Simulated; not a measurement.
# The potential step between two gates: 2H-WS2 bilayer, 2H (AA')

Two oppositely charged gates put a neutral stack in a displacement field D. The voltage between them is D/ε₀ times an electrical distance, shorter than the real one because the stack screens.

How it was computed: unnamed code, plane waves with PAW datasets (the program's set soft_2), PBE-D3(BJ); isolated slab, charged sheets 6 Å from the outer atoms behind model barriers, atoms held. Voltages count from the uncharged case.

| run | D/ε₀ (V/nm) | step in an electron's potential, upper less lower gate (eV) |
| --- | --- | --- |
| run 1 | 0.000 | 0.000 |
| run 2 | 0.543 | 0.596 |
| run 3 | 1.086 | 1.191 |
| run 4 | 2.171 | 2.382 |
| run 5 | 4.343 | ? |

**Question.** What value belongs in the row marked “?”, and how far can the other rows tell?

A least-squares line through the 4 rows shown has slope 1.0971 and intercept 0.0000; no row lies more than 0.001 eV off it. The size of the slope, 1.097 nm, is the electrical distance; the sheets are 2.123 nm apart, and screening reaches beyond the outer atoms. At 4.343 it gives 1.0971 × 4.343 + 0.0000 = 4.765 eV, beyond the rows fitted. Rounding and scatter of the rows alone allow about ±0.003 eV there.

The run itself gives 4.761 eV: a miss of −0.004 eV, or 0.1 % of the value. Screening stays linear to within 1 % over this range.

Caveats: The gates are model sheets, not atoms. Spin-orbit coupling is left out, which changes the bands of elements this heavy.

Measured cost of this study's runs, whether or not they are used above (PBE-D3(BJ), WS2, 6 atoms, cutoff 420 eV), all on 4 threads of Arm Neoverse V2, shared host:

| run | k-mesh | runs | wall time |
| --- | --- | --- | --- |
| cell relaxation | 12×12×1 | 1 | 36 s |
| SCF, bands and DOS | 30×30×1 | 3 | 76 to 79 s each |
| SCF and bands | 30×30×1 | 2 | 70 to 72 s each |
